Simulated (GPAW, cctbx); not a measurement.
# GaN under hydrostatic strain (HSE06): the 111 structure factor

Question: how do the X-ray and electron structure factors of 111 follow the lattice constant, and does the bonding part keep its size?

GaN (F-43m, 8 atoms in the cube) is run at 7 fixed lattice constants; settings at the smallest: HSE06, 500 eV, 6×6×6 k-points, Fermi–Dirac width 0.02 eV. All densities: GPAW, HSE06, all-electron density rebuilt from PAW with PBE cores, static atoms, no spin–orbit coupling; “free” means superposed spherical PBE atoms. The hybrid runs use crystal symmetry and one coarse mesh, with no separate check of either. F and V are absolute values.

```csv
a (Å),d (Å),F free (e),F crystal (e),ΔF (e),V free (V),V crystal (V),Δρ at the bond midpoint (e/Å³)
4.3680,2.5219,101.53,101.84,+0.31,9.101,8.900,+0.12
4.4362,2.5612,102.01,102.27,+0.26,8.792,8.612,+0.11
4.5500,2.6269,102.78,102.97,+0.19,8.307,8.159,+0.12
4.6091,2.6611,103.16,103.32,+0.15,8.069,7.936,+0.12
4.6683,2.6952,103.54,103.66,+0.12,7.840,7.722,+0.12
4.7320,2.7320,103.94,104.02,+0.08,7.602,7.499,+0.12
```

**Problem.** Fit |V(111)| of the crystal against a and predict it at a = 4.4954 Å.

Take x = a − 4.6. Least squares by hand for |V| = A + B·x, n = 6: Σx = -0.23640, Σy = 48.8280, Σx² = 0.105326, Σxy = -2.2939. B = (nΣxy − ΣxΣy)/(nΣx² − (Σx)²) = -3.8545, A = (Σy − BΣx)/n = 7.9861. Residuals: +0.020, -0.005, -0.020, -0.015, -0.001, +0.022 V.

At x = -0.1046 the line gives 8.389 V.

A parabola through the same points has an x² coefficient of +1.2219 (r.m.s. residual 0.001, against 0.016 for the line) and gives 8.373 V.

The withheld run gives 8.372 V: the line misses by +0.017 and the parabola by +0.001 V, on a range of 1.401 V across the series. Its full row: a (Å) 4.4954, d (Å) 2.5954, F free (e) 102.41, F crystal (e) 102.64, ΔF (e) +0.23, V free (V) 8.535, V crystal (V) 8.372, Δρ at the bond midpoint (e/Å³) +0.12.

|V| falls by 0.175 V, or 2.1 %, for each per cent of expansion. The bonding part ΔF goes from +0.31 e at the smallest cell to +0.08 e at the largest, so it shrinks as the cell expands. In V it is worth -2.2 to -1.4 %.

Measured cost of this study's runs, whether or not they are used above (GaN), on shared hosts:

| program | run | level | atoms | k-mesh | cutoff | hardware | runs | wall time |
| --- | --- | --- | --- | --- | --- | --- | --- | --- |
| GPAW | SCF and density | HSE06 | 2 | 6×6×6 | 500 eV | 4 MPI ranks of Arm Neoverse N1 | 3 | 12 to 29 min each |
| cctbx | structure factors | – | – | – | – | 1 thread of Arm Neoverse N1 | 3 | 0.4 to 0.68 s each |
| GPAW | SCF and density | HSE06 | 2 | 6×6×6 | 500 eV | 4 MPI ranks of Intel Xeon Platinum 8259CL at 2.50GHz (Skylake/Cascade Lake) | 1 | 14 min |
| cctbx | structure factors | – | – | – | – | 1 thread of Intel Xeon Platinum 8259CL at 2.50GHz (Skylake/Cascade Lake) | 1 | 0.28 s |
| GPAW | SCF and density | HSE06 | 2 | 6×6×6 | 500 eV | 4 MPI ranks of AMD EPYC 9B45 (Zen 5) | 1 | 4.9 min |
| cctbx | structure factors | – | – | – | – | 1 thread of AMD EPYC 9B45 (Zen 5) | 1 | 0.15 s |
| GPAW | SCF and density | HSE06 | 2 | 6×6×6 | 500 eV | 4 MPI ranks of Arm Neoverse V1 | 1 | 16 min |
| cctbx | structure factors | – | – | – | – | 1 thread of Arm Neoverse V1 | 1 | 0.29 s |
| GPAW | SCF and density | HSE06 | 2 | 6×6×6 | 500 eV | 4 MPI ranks of AMD EPYC 9R45 (Zen 5) | 1 | 4.9 min |
| cctbx | structure factors | – | – | – | – | 1 thread of AMD EPYC 9R45 (Zen 5) | 1 | 0.15 s |

Each time is that of one step. Some steps read the files of earlier runs, which need not all be listed here.

[Logs are printed without paths, hosts, clocks, repeated set-up lines and the standing remarks that a program may print on its own settings, such as how far it seeks lower states.]
